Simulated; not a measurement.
# Superlattices: Ga2AsP by DFT and G0W0, part 2 of 3

Wanted: a short ladder of methods on each member of a series (Ga2AsP; superlattices).

PBEsol, HSE06 and G0W0, plane waves, PAW. Known limits of the many-body steps: not at the basis limit; no spin-orbit coupling; coarse k mesh.

So far. Step 4 (Ga2AsP, (GaAs)1(GaP)1 along [001]: HSE06): The gap stands +0.85 eV against PBEsol, and the conduction bottom moves to (0.500, 0.500, 0.000). Step 5 (Ga2AsP, (GaAs)1(GaP)1 along [001]: PBEsol+SOC): The gap stands −0.08 eV against PBEsol.

The structure was built from a prototype and need not be the compound's stable phase.

## (6) Ga2AsP, (GaAs)2(GaP)2 along [001]: PBEsol

This step: DFT, PBEsol, plane waves, PAW; PAW set soft_1.

The input, input.yaml:

```yaml
crystal:
  lattice:
    - [3.9259473074, 0.0, 0.0]
    - [0.0, 3.9259473074, 0.0]
    - [0.0, 0.0, 11.0769864183]
  atoms:
    - { symbol: Ga, position: [0.0, 0.0, 0.0602152032] }
    - { symbol: As, position: [0.5, 0.0, 0.1898820111] }
    - { symbol: Ga, position: [0.5, 0.5, 0.3193599712] }
    - { symbol: As, position: [0.0, 0.5, 0.4488379313] }
    - { symbol: Ga, position: [0.0, 0.0, 0.5785047392] }
    - { symbol: P, position: [0.5, 0.0, 0.6988655742] }
    - { symbol: Ga, position: [0.5, 0.5, 0.8193599712] }
    - { symbol: P, position: [0.0, 0.5, 0.9398543682] }
kpoints:
  mp_grid: { grid: [6, 6, 2] }
  band_path:
    path:
      - [[0.0, 0.0, 0.0], [0.0, 0.5, 0.0], [0.5, 0.5, 0.0], [0.0, 0.0, 0.0], [0.0, 0.0, 0.5], [0.0, 0.5, 0.5], [0.5, 0.5, 0.5], [0.0, 0.0, 0.5]]
      - [[0.0, 0.5, 0.0], [0.0, 0.5, 0.5]]
      - [[0.5, 0.5, 0.0], [0.5, 0.5, 0.5]]
    npoints: 10
hamiltonian:
  xc: pbesol
  pseudopotentials: { kind: paw, paw: { folder: soft_1 }, xc_functional: pbe }
scf:
  occupations: { method: fermi_dirac, width: 0.02 }
  n_extra_bands: 6
output:
  eigenvalues: true
  forces: true
  stress: true
  write_density: true
  write_potential: true
  elf: true
  volumetric_format: npy
```

The run is started by

```bash
> dft run input.yaml --threads 8 --pin off --max-ram 17510MiB --backend cpu --events-out ev --progress --plain --runs-dir out
```

Numbers of over 12 decimals in the logs are rounded to 6 here.

What it wrote:

```text
[...]
Crystal: 8 atoms, lattice volume = 170.730 Å³
Basis set: ecut = 420 eV, 3357 PW (Γ), exchange–correlation on 54×54×150 points (8 copies of the dense FFT grid, shifted against one another)
Bands: 52, of which v1, the nominal top of the filled ones, is band 46 counted from 1 (45 counted from 0)
Symmetry: 8 space group operations
[...]
k-points: 20 of 72
[...]
k-point 0: bands = [... 42 lower, 5.8078, 7.4477, 7.4868, 7.4868, 8.5367, 8.8386, 8.8989, 9.4214, ... 2 higher]
  k-point 1: bands = [... 42 lower, 6.6325, 6.6325, 6.9747, 6.9747, 8.7548, 8.8768, 9.7197, 9.7669, ... 2 higher]
  k-point 2: bands = [... 42 lower, 5.8107, 5.9400, 6.7624, 7.3795, 9.1061, 9.6528, 10.0010, 10.0482, ... 2 higher]
  k-point 19: bands = [... 42 lower, 4.2939, 4.3467, 4.4423, 4.4423, 9.8664, 9.8664, 10.1732, 10.1732, ... 2 higher]
[key lines of the parts left out:]
SCF converged after 9 iterations
Free energy (F): -26081.773858 eV
Fermi energy:    8.019438 eV
P = ⅓ Tr σ = -0.0001 GPa (-0.001 kbar)
```

Elapsed: 8.7 s, on 8 threads of Arm Neoverse V2, shared host; peak memory 1 GiB.

This step gave:

- pressure: -6.69e-5 GPa
- gap: 1.050 eV
- valence top at: Γ
- conduction bottom at: Γ
- least direct gap: 1.050 eV

The gap is direct, at Γ.

It takes space group P-4m2 (No. 115, tetragonal). Conventional cell: a = 3.926 Å, b = 3.926 Å, c = 11.077 Å, α = 90.00°, β = 90.00°, γ = 90.00°. Nearest to Ga lie 2 P at 2.37 Å and 2 As at 2.43 Å. Nearest to As lie 4 Ga at 2.43 Å. Nearest to Ga lie 4 As at 2.43 Å. Nearest to P lie 4 Ga at 2.37 Å. Ga has 4 P at 2.37 Å nearest. It derives from GaAs. Farther neighbours are not listed.

The structure was relaxed with PBEsol.

## (7) Ga2AsP, (GaAs)2(GaP)2 along [001]: G0W0

This step: G0W0 on PBEsol, plane waves, PAW; PAW set soft_1.

input.yaml, the sections that differ from step 6:

```yaml
kpoints:
  mp_grid: { grid: [4, 4, 2] }
scf:
  occupations: { method: fixed }
gw:
  n_empty_bands: 331
  ecut_chi: 90.0
  qp_bands: [v2, c2]
  qp_kpoints: band_edges
  screening: { model: contour_deformation }
# crystal, hamiltonian: as in step 6
# output: removed
```

What it wrote:

```text
[...]
Crystal: 8 atoms, lattice volume = 170.730 Å³
Basis set: ecut = 420 eV, 3357 PW (Γ)
Bands: 56, of which v1, the nominal top of the filled ones, is band 46 counted from 1 (45 counted from 0)
Symmetry: 8 space group operations
[...]
k-points: 12 of 32
[...]
1    48      8.8806    -7.1052    -3.8094   -11.0787  0.7795     9.0452     9.0447  root
[...]
10    45      4.7658   -15.7804     2.1760   -13.1822  0.7348     4.3380     4.3436  root
    10    46      4.7690   -15.7709     2.1706   -13.1777  0.7352     4.3409     4.3464  root
    10    47      8.8871    -6.9533    -3.7016   -10.7633  0.7841     8.9956     8.9954  root
    10    48      8.8871    -6.9533    -3.7016   -10.7633  0.7841     8.9956     8.9954  root
[key lines of the parts left out:]
SCF converged after 9 iterations
Free energy (F): -26081.569370 eV
Fermi energy:    7.503604 eV
```

The job ended after 98 s (8 threads; peak memory 4 GiB; 12 min of CPU time).

This step gave:

```yaml
bands_summed: 377
rpa_eps_infinity_on_this_mesh_eigenvalues: 18.85, 22.39, 22.39
plane_waves_in_the_screening_matrix: 325
g0w0_gap_on_the_mesh: 1.799 eV
k_of_the_valence_top: 0, 0, 0
k_of_the_conduction_bottom: 0, 0, 0
starting_gap_on_the_mesh: 1.044 eV
least_direct_g0w0_gap_on_the_computed_points: 1.799 eV
```

The gap on the mesh goes from 1.04 eV to 1.80 eV, a correction of +0.76 eV, though a band edge has moved to another state.

## (8) Ga2AsP, (GaAs)2(GaP)2 along [001]: HSE06

This step: DFT, HSE06, plane waves, PAW; PAW set soft_1.

input.yaml, as its differences from that of step 7:

```diff
@@ -16,12 +16,18 @@
   mp_grid: { grid: [4, 4, 2] }
+  band_path:
+    path:
+      - [0.0, 0.0, 0.0]
+      - [0.0, 0.5, 0.0]
+      - [0.5, 0.5, 0.0]
+      - [0.0, 0.0, 0.5]
+      - [0.0, 0.5, 0.5]
+      - [0.5, 0.5, 0.5]
+    npoints: 1
 hamiltonian:
-  xc: pbesol
-  pseudopotentials: { kind: paw, paw: { folder: soft_1 }, xc_functional: pbe }
+  xc: hse06
+  pseudopotentials: { kind: paw, paw: { folder: soft_1 } }
 scf:
   occupations: { method: fixed }
-gw:
-  n_empty_bands: 331
-  ecut_chi: 90.0
-  qp_bands: [v2, c2]
-  qp_kpoints: band_edges
-  screening: { model: contour_deformation }
+  n_extra_bands: 6
+output:
+  eigenvalues: true
```

What it wrote:

```text
[...]
Crystal: 8 atoms, lattice volume = 170.730 Å³
Basis set: ecut = 420 eV, 3357 PW (Γ)
Bands: 52, of which v1, the nominal top of the filled ones, is band 46 counted from 1 (45 counted from 0)
Symmetry: 8 space group operations
[...]
k-points: 12 of 32
[...]
SCF iter   1: F=—  HF=-26358.796431 eV  |F-HF|=—  |Δ(HF+E_count)|=         —  Δρ=4.52e-2  dr2=3.16e0  ethr=1.00e-1  ⟨swp⟩=4.8  Hψ=1795  notcnv=0
[...]
Fermi energy:    7.181178 eV
[...]
--- Band table (eV; the first three rows and the last of 12) ---
  k-point 0: bands = [... 42 lower, 5.3855, 7.1553, 7.1812, 7.1812, 9.2460, 9.2831, 9.4183, 9.9421, ... 2 higher]
  k-point 1: bands = [... 42 lower, 6.2645, 6.2645, 6.6605, 6.6605, 9.2427, 9.3331, 10.2754, 10.2881, ... 2 higher]
  k-point 2: bands = [... 42 lower, 5.4994, 5.6830, 5.7236, 6.9088, 9.8409, 10.4091, 10.4891, 10.7604, ... 2 higher]
  k-point 11: bands = [... 42 lower, 3.7559, 3.8297, 3.9502, 3.9502, 10.3511, 10.3511, 10.6535, 10.6535, ... 2 higher]
[key lines of the parts left out:]
Free energy (F): -26364.204498 eV
```

Elapsed: 49 s, on 8 threads; peak memory 3 GiB; 5.6 min of CPU time.

This step gave:

| Quantity | Value |
| --- | --- |
| gap | 2.062 eV |
| valence top at | Γ |
| conduction bottom at | Z |
| least direct gap | 2.065 eV |

The gap stands +1.01 eV against PBEsol, and the conduction bottom moves to (0.000, 0.000, 0.500).

## (9) Ga2AsP, (GaAs)2(GaP)2 along [001]: PBEsol+SOC

This step: DFT, PBEsol with spin-orbit coupling, plane waves, PAW; PAW set soft_1.

input.yaml, as its differences from that of step 8:

```diff
@@ -15,3 +15,3 @@
 kpoints:
-  mp_grid: { grid: [4, 4, 2] }
+  mp_grid: { grid: [6, 6, 2] }
   band_path:
@@ -26,8 +26,13 @@
 hamiltonian:
-  xc: hse06
-  pseudopotentials: { kind: paw, paw: { folder: soft_1 } }
+  xc: pbesol
+  pseudopotentials: { kind: paw_fr, paw: { folder: soft_1 }, xc_functional: pbe }
 scf:
-  occupations: { method: fixed }
-  n_extra_bands: 6
+  occupations: { method: fermi_dirac, width: 0.02 }
+  n_extra_bands: 12
+magnetization:
+  noncollinear: true
+  spin_orbit: true
 output:
   eigenvalues: true
+  forces: true
+  stress: true
```

What it wrote:

```text
[...]
Crystal: 8 atoms, lattice volume = 170.730 Å³
Basis set: ecut = 420 eV, 3357 PW (Γ), exchange–correlation on 54×54×150 points (8 copies of the dense FFT grid, shifted against one another)
Bands: 104, of which v1, the nominal top of the filled ones, is band 92 counted from 1 (91 counted from 0)
Symmetry: 8 space group operations + 8 with time reversal
[...]
k-point 0: bands = [... 88 lower, 7.5324, 7.5324, 7.5658, 7.5658, 8.5376, 8.5376, 8.8383, 8.8383, ... 8 higher]
  k-point 1: bands = [... 88 lower, 6.9041, 6.9041, 7.0459, 7.0459, 8.7546, 8.7546, 8.8764, 8.8764, ... 8 higher]
  k-point 2: bands = [... 88 lower, 6.7509, 6.7606, 7.3844, 7.3872, 9.1052, 9.1061, 9.6481, 9.6555, ... 8 higher]
  k-point 19: bands = [... 88 lower, 4.4340, 4.4340, 4.4638, 4.4638, 9.8498, 9.8498, 9.8816, 9.8816, ... 8 higher]
[key lines of the parts left out:]
SCF converged after 10 iterations
Magnetization: |M| = 0.0000 μB,  M = (+0.0000, +0.0000, +0.0000) μB
Free energy (F): -26082.325719 eV
Fermi energy:    8.053405 eV
P = ⅓ Tr σ = -0.0133 GPa (-0.133 kbar)
```

Elapsed: 23 s, on 8 threads; peak memory 3 GiB.

Numbers from this step:

| Quantity | Value |
| --- | --- |
| pressure | -0.01335 GPa |
| gap | 0.9717 eV |
| valence top at | Γ |
| conduction bottom at | Γ |
| least direct gap | 0.9717 eV |

The gap stands −0.08 eV against PBEsol.

## (10) Ga2AsP, (GaAs)3(GaP)3 along [001]: PBEsol

This step: DFT, PBEsol, plane waves, PAW; PAW set soft_1.

The input, input.yaml:

```yaml
crystal:
  lattice:
    - [3.9263224714, 0.0, 0.0]
    - [0.0, 3.9263224714, 0.0]
    - [0.0, 0.0, 16.615640584]
  atoms:
    - { symbol: Ga, position: [0.0, 0.0, 0.040071429] }
    - { symbol: As, position: [0.5, 0.0, 0.1265144175] }
    - { symbol: Ga, position: [0.5, 0.5, 0.2128309859] }
    - { symbol: As, position: [0.0, 0.5, 0.2992888568] }
    - { symbol: Ga, position: [0.0, 0.0, 0.3857467277] }
    - { symbol: As, position: [0.5, 0.0, 0.4720632962] }
    - { symbol: Ga, position: [0.5, 0.5, 0.5585062846] }
    - { symbol: P, position: [0.0, 0.5, 0.6387463484] }
    - { symbol: Ga, position: [0.0, 0.0, 0.7190849933] }
    - { symbol: P, position: [0.5, 0.0, 0.7992888568] }
    - { symbol: Ga, position: [0.5, 0.5, 0.8794927203] }
    - { symbol: P, position: [0.0, 0.5, 0.9598313652] }
kpoints:
  mp_grid: { grid: [6, 6, 2] }
  band_path:
    path:
      - [[0.0, 0.0, 0.0], [0.0, 0.5, 0.0], [0.5, 0.5, 0.0], [0.0, 0.0, 0.0], [0.0, 0.0, 0.5], [0.0, 0.5, 0.5], [0.5, 0.5, 0.5], [0.0, 0.0, 0.5]]
      - [[0.0, 0.5, 0.0], [0.0, 0.5, 0.5]]
      - [[0.5, 0.5, 0.0], [0.5, 0.5, 0.5]]
    npoints: 10
hamiltonian:
  xc: pbesol
  pseudopotentials: { kind: paw, paw: { folder: soft_1 }, xc_functional: pbe }
scf:
  occupations: { method: fermi_dirac, width: 0.02 }
  n_extra_bands: 8
output:
  eigenvalues: true
  forces: true
  stress: true
  write_density: true
  write_potential: true
  elf: true
  volumetric_format: npy
```

What it wrote:

```text
[...]
Crystal: 12 atoms, lattice volume = 256.147 Å³
Basis set: ecut = 420 eV, 5071 PW (Γ), exchange–correlation on 54×54×240 points (8 copies of the dense FFT grid, shifted against one another)
Bands: 77, of which v1, the nominal top of the filled ones, is band 69 counted from 1 (68 counted from 0)
Symmetry: 8 space group operations
[...]
k-points: 20 of 72
[...]
k-point 0: bands = [... 65 lower, 6.4765, 7.4452, 7.5019, 7.5019, 8.5284, 8.7452, 8.7578, 9.0288, ... 4 higher]
  k-point 1: bands = [... 65 lower, 6.9745, 6.9745, 7.2968, 7.2968, 8.6917, 8.7396, 9.2720, 9.3769, ... 4 higher]
  k-point 2: bands = [... 65 lower, 6.5792, 6.5966, 6.7616, 7.4017, 9.0496, 9.5106, 9.6473, 9.7067, ... 4 higher]
  k-point 19: bands = [... 65 lower, 4.5234, 4.5507, 4.5583, 4.5840, 9.3521, 9.3546, 9.4810, 9.5029, ... 4 higher]
[key lines of the parts left out:]
SCF converged after 10 iterations
Free energy (F): -39122.665547 eV
Fermi energy:    8.022487 eV
P = ⅓ Tr σ = -0.0022 GPa (-0.022 kbar)
```

Elapsed: 20 s, on 8 threads; peak memory 1.9 GiB; 2.6 min of CPU time.

Numbers from this step:

```yaml
pressure: -0.002239 GPa
gap: 1.026 eV
valence_top_at: Γ
conduction_bottom_at: Γ
least_direct_gap: 1.026 eV
```

The gap is direct, at Γ.

The electronic bands at the labelled points (eV, zero at the top of the highest nominally filled band):

```tsv
point	band 66	band 67	band 68	band 69	band 70	band 71	band 72	band 73
Γ	-1.03	-0.06	0.00	0.00	1.03	1.24	1.26	1.53
halfway	-0.91	-0.86	-0.86	-0.24	1.73	1.75	1.80	2.34
X	-1.52	-0.96	-0.93	-0.93	1.73	1.76	1.81	1.84
halfway	-2.07	-2.04	-2.00	-1.98	2.28	2.34	2.52	2.57
M	-2.79	-2.75	-2.75	-2.71	1.30	1.47	1.61	1.61
halfway	-1.76	-1.74	-1.22	-1.20	1.95	2.97	3.02	3.18
Γ	-1.03	-0.06	0.00	0.00	1.03	1.24	1.26	1.53
halfway	-0.73	-0.44	-0.08	-0.08	1.21	1.25	1.40	1.62
Z	-0.53	-0.53	-0.21	-0.21	1.19	1.24	1.77	1.88
halfway	-0.94	-0.90	-0.66	-0.31	1.80	1.86	1.96	2.14
R	-1.18	-0.97	-0.93	-0.92	1.18	1.19	2.43	2.54
halfway	-2.25	-2.19	-2.01	-2.01	2.14	2.16	2.21	2.23
A	-2.98	-2.95	-2.94	-2.92	1.85	1.85	1.98	2.00
halfway	-1.55	-1.54	-1.29	-1.24	2.52	2.53	2.78	2.83
Z	-0.53	-0.53	-0.21	-0.21	1.19	1.24	1.77	1.88
jump to X	-1.52	-0.96	-0.93	-0.93	1.73	1.76	1.81	1.84
halfway	-1.38	-0.96	-0.93	-0.93	1.37	1.37	2.19	2.26
R	-1.18	-0.97	-0.93	-0.92	1.18	1.19	2.43	2.54
jump to M	-2.79	-2.75	-2.75	-2.71	1.30	1.47	1.61	1.61
halfway	-2.84	-2.82	-2.82	-2.77	1.44	1.61	1.75	1.75
A	-2.98	-2.95	-2.94	-2.92	1.85	1.85	1.98	2.00
```

The cell holds 12 atoms: 6 Ga, 3 As and 3 P. Cell: a = 3.926 Å, b = 3.926 Å, c = 16.616 Å, α = 90.0°, β = 90.0°, γ = 90.0°. It derives from GaAs. Regions: GaAs, 6 atoms (3 Ga and 3 As); GaP, 6 atoms (3 Ga and 3 P). The structure's axis is c.

The structure was relaxed with PBEsol.

## (11) Ga2AsP, (GaAs)3(GaP)3 along [001]: G0W0

This step: G0W0 on PBEsol, plane waves, PAW; PAW set soft_1.

input.yaml, the sections that differ from step 10:

```yaml
kpoints:
  mp_grid: { grid: [4, 4, 2] }
scf:
  occupations: { method: fixed }
gw:
  n_empty_bands: 496
  ecut_chi: 90.0
  qp_bands: [v4, c4]
  qp_kpoints: band_edges
  screening: { model: contour_deformation }
# crystal, hamiltonian: as in step 10
# output: removed
```

What it wrote:

```text
[...]
Crystal: 12 atoms, lattice volume = 256.147 Å³
Basis set: ecut = 420 eV, 5071 PW (Γ)
Bands: 83, of which v1, the nominal top of the filled ones, is band 69 counted from 1 (68 counted from 0)
Symmetry: 8 space group operations
[...]
k-points: 12 of 32
[...]
0    73      9.0340    -7.3725    -3.8385   -11.4264  0.7816     9.2501     9.2493  root
[...]
11    70      9.3581    -7.2625    -3.7729   -11.1871  0.7829     9.5102     9.5098  root
    11    71      9.3591    -7.2608    -3.7384   -11.1422  0.7846     9.5025     9.5021  root
    11    72      9.4879    -7.1327    -3.7673   -11.0253  0.7846     9.6134     9.6131  root
    11    73      9.5056    -7.1071    -3.8134   -11.0535  0.7822     9.6390     9.6387  root
[key lines of the parts left out:]
SCF converged after 11 iterations
Free energy (F): -39122.384427 eV
Fermi energy:    7.517964 eV
```

Wall time 6.9 min (8 threads); peak memory 8.7 GiB.

Numbers from this step:

| Item | Value |
| --- | --- |
| bands summed | 565 |
| RPA ε∞ on this mesh (eigenvalues) | 14.97, 19.81, 19.81 |
| plane waves in the screening matrix | 485 |
| G0W0 gap on the mesh | 1.736 eV |
| k of the valence top | 0, 0, 0 |
| k of the conduction bottom | 0, 0, -0.5 |
| starting gap on the mesh | 1.020 eV |
| least direct G0W0 gap on the computed points | 1.752 eV |

The gap on the mesh goes from 1.02 eV to 1.74 eV, a correction of +0.72 eV, though a band edge has moved to another state.

## (12) Ga2AsP, (GaAs)3(GaP)3 along [001]: HSE06

This step: DFT, HSE06, plane waves, PAW; PAW set soft_1.

input.yaml, as its differences from that of step 11:

```diff
@@ -20,12 +20,18 @@
   mp_grid: { grid: [4, 4, 2] }
+  band_path:
+    path:
+      - [0.0, 0.0, 0.0]
+      - [0.0, 0.5, 0.0]
+      - [0.5, 0.5, 0.0]
+      - [0.0, 0.0, 0.5]
+      - [0.0, 0.5, 0.5]
+      - [0.5, 0.5, 0.5]
+    npoints: 1
 hamiltonian:
-  xc: pbesol
-  pseudopotentials: { kind: paw, paw: { folder: soft_1 }, xc_functional: pbe }
+  xc: hse06
+  pseudopotentials: { kind: paw, paw: { folder: soft_1 } }
 scf:
   occupations: { method: fixed }
-gw:
-  n_empty_bands: 496
-  ecut_chi: 90.0
-  qp_bands: [v4, c4]
-  qp_kpoints: band_edges
-  screening: { model: contour_deformation }
+  n_extra_bands: 8
+output:
+  eigenvalues: true
```

What it wrote:

```text
[...]
Crystal: 12 atoms, lattice volume = 256.147 Å³
Basis set: ecut = 420 eV, 5071 PW (Γ)
Bands: 77, of which v1, the nominal top of the filled ones, is band 69 counted from 1 (68 counted from 0)
Symmetry: 8 space group operations
[...]
k-points: 12 of 32
[...]
SCF iter   1: F=—  HF=-39538.565972 eV  |F-HF|=—  |Δ(HF+E_count)|=         —  Δρ=4.50e-2  dr2=7.82e0  ethr=1.00e-1  ⟨swp⟩=5.1  Hψ=2683  notcnv=0
[...]
E sigma→0 (E₀):  -39546.325585 eV
Fermi energy:    7.201284 eV
[...]
--- Band table (eV; the first three rows and the last of 12) ---
  k-point 0: bands = [... 65 lower, 6.1138, 7.1548, 7.2013, 7.2013, 9.1884, 9.2387, 9.2543, 9.5181, ... 4 higher]
  k-point 1: bands = [... 65 lower, 6.6280, 6.6280, 7.0020, 7.0020, 9.1729, 9.1882, 9.7929, 9.8986, ... 4 higher]
  k-point 2: bands = [... 65 lower, 6.2284, 6.3102, 6.3153, 6.9496, 9.7880, 9.8239, 9.8556, 10.3918, ... 4 higher]
  k-point 11: bands = [... 65 lower, 4.0140, 4.0388, 4.0648, 4.0968, 9.8041, 9.8061, 9.9350, 9.9561, ... 4 higher]
[key lines of the parts left out:]
Free energy (F): -39546.325585 eV
```

Run time: 1.9 min. Hardware: 8 threads; peak memory 5.6 GiB; 14 min of CPU time.

This step gave:

```yaml
gap: 1.972 eV
valence_top_at: Γ
conduction_bottom_at: Z
least_direct_gap: 1.987 eV
```

The gap stands +0.95 eV against PBEsol, and the conduction bottom moves to (0.000, 0.000, 0.500).

## (13) Ga2AsP, (GaAs)3(GaP)3 along [001]: PBEsol+SOC

This step: DFT, PBEsol with spin-orbit coupling, plane waves, PAW; PAW set soft_1.

input.yaml, as its differences from that of step 12:

```diff
@@ -19,3 +19,3 @@
 kpoints:
-  mp_grid: { grid: [4, 4, 2] }
+  mp_grid: { grid: [6, 6, 2] }
   band_path:
@@ -30,8 +30,13 @@
 hamiltonian:
-  xc: hse06
-  pseudopotentials: { kind: paw, paw: { folder: soft_1 } }
+  xc: pbesol
+  pseudopotentials: { kind: paw_fr, paw: { folder: soft_1 }, xc_functional: pbe }
 scf:
-  occupations: { method: fixed }
-  n_extra_bands: 8
+  occupations: { method: fermi_dirac, width: 0.02 }
+  n_extra_bands: 16
+magnetization:
+  noncollinear: true
+  spin_orbit: true
 output:
   eigenvalues: true
+  forces: true
+  stress: true
```

What it wrote:

```text
[...]
Crystal: 12 atoms, lattice volume = 256.147 Å³
Basis set: ecut = 420 eV, 5071 PW (Γ), exchange–correlation on 54×54×240 points (8 copies of the dense FFT grid, shifted against one another)
Bands: 154, of which v1, the nominal top of the filled ones, is band 138 counted from 1 (137 counted from 0)
[...]
k-point 0: bands = [... 134 lower, 7.5383, 7.5383, 7.5854, 7.5854, 8.5293, 8.5293, 8.7448, 8.7448, ... 12 higher]
  k-point 1: bands = [... 134 lower, 7.2204, 7.2204, 7.3804, 7.3804, 8.6914, 8.6914, 8.7391, 8.7391, ... 12 higher]
  k-point 2: bands = [... 134 lower, 6.7595, 6.7597, 7.4081, 7.4120, 9.0485, 9.0497, 9.5095, 9.5102, ... 12 higher]
  k-point 19: bands = [... 134 lower, 4.5785, 4.5785, 4.6006, 4.6006, 9.3509, 9.3509, 9.3524, 9.3524, ... 12 higher]
[key lines of the parts left out:]
SCF converged after 10 iterations
Magnetization: |M| = 0.0000 μB,  M = (+0.0000, +0.0000, +0.0000) μB
Free energy (F): -39123.493392 eV
Fermi energy:    8.058237 eV
P = ⅓ Tr σ = -0.0151 GPa (-0.151 kbar)
```

Elapsed: 72 s, on 8 threads; peak memory 6.1 GiB.

This step gave:

```
pressure             : -0.01505 GPa
gap                  : 0.9438 eV
valence top at       : Γ
conduction bottom at : Γ
least direct gap     : 0.9438 eV
```

The gap stands −0.08 eV against PBEsol.

(Part 2 of 3 ends here.)

[Paths, hosts, dates, memory and timing lines, banners, echoed tables and standing remarks are left out of the program output.]

[Logs are printed without paths, hosts, clocks, repeated set-up lines and the standing remarks that a program may print on its own settings, such as how far it seeks lower states.]

[Runs of the session that timed out or met a known fault of the program may be left out.]

[Cells called generated may have been cut or substituted from an entry of the Crystallography Open Database or the Materials Project.]

[Hosts, paths, dates, database ids (printed as entryN), source tags and the programs' standing remarks are cut or masked in the printed files.]
